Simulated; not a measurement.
# Bi monolayer: optical mode 2 A1g against strain, fitted and tested on a withheld row

System: Bi monolayer, 2 Bi in the cell. From the study “Bi monolayer: modes against biaxial strain in the plane of the sheet”.

Method: DFT PBE, scalar-relativistic, plane waves, PAW; PAW set soft_1. Settings shared by all rows: cutoff 420 eV, 9×9×1 k-mesh. These are harmonic frequencies at zero temperature: anharmonic shifts, linewidths and thermal expansion are left out. Spin-orbit coupling is left out, which can matter for the heavy elements here. The starting cell was built on a prototype and not taken from a measurement. Only the zone centre was solved, so an instability at another wavevector cannot show here. In a sheet the LO-TO splitting vanishes at the zone centre, so no such term is missing here.

Optical modes are counted from below at rest and tracked from member to member by their patterns, and modes that stay within 0.3 cm⁻¹ of each other stand once; labels, where given, are those at rest; the cell is clamped and the atoms are relaxed.

Computed values, one withheld:

```csv
strain (%),optical mode 2 A1g (cm⁻¹)
-3,144.56
-2,142.95
-1,?
0,139.65
1,137.97
2,136.29
3,134.59
4,132.89
5,131.20
```

**Question.** Fit the rows given and predict the optical mode 2 A1g at strain = -1 %.

**Law.** A mode that keeps its pattern shifts smoothly with strain, linearly at first; a cubic holds the slope and its change. In symbols, ω = c0 + c1 x + c2 x² + c3 x³, x in %, with optical mode 2 A1g in cm⁻¹.

**Fit.** Least squares on 8 rows gives c0 = 139.65, c1 = -1.6692, c2 = -0.0083596 and c3 = 8.2994e-4.

```csv
strain (%),computed,fit,computed − fit
-3,144.56,144.560,0.000
-2,142.95,142.948,0.002
0,139.65,139.650,0.000
1,137.97,137.973,-0.003
2,136.29,136.285,0.005
3,134.59,134.590,0.000
4,132.89,132.893,-0.003
5,131.20,131.199,0.001
```

At zero strain the mode shifts by -1.67 cm⁻¹, or -1.2 %, for each percent of strain.

**Prediction.** At strain = -1 % the law predicts 141.310 cm⁻¹. The computed value is 141.31 cm⁻¹, within one unit of its last digit of the prediction. The row lies between fitted rows, so this is an interpolation. The miss is of the size of the rounding of the printed values.

Measured cost of this study's runs, whether or not they are used above (PBE, Bi, 2 atoms, k-mesh 9×9×1, cutoff 420 eV), all on 4 threads of Arm Neoverse V2, shared host:

| run | runs | wall time |
| --- | --- | --- |
| cell relaxation | 2 | 4.8 to 11 s each |
| DFPT phonons | 9 | 23 to 27 s each |
| relaxation of atoms | 8 | 6.6 to 7.1 s each |

[Logs are printed without paths, hosts, clocks, repeated set-up lines and the standing remarks that a program may print on its own settings, such as how far it seeks lower states.]

[Hosts, paths, dates, database ids (printed as entryN), source tags and the programs' standing remarks are cut or masked in the printed files.]
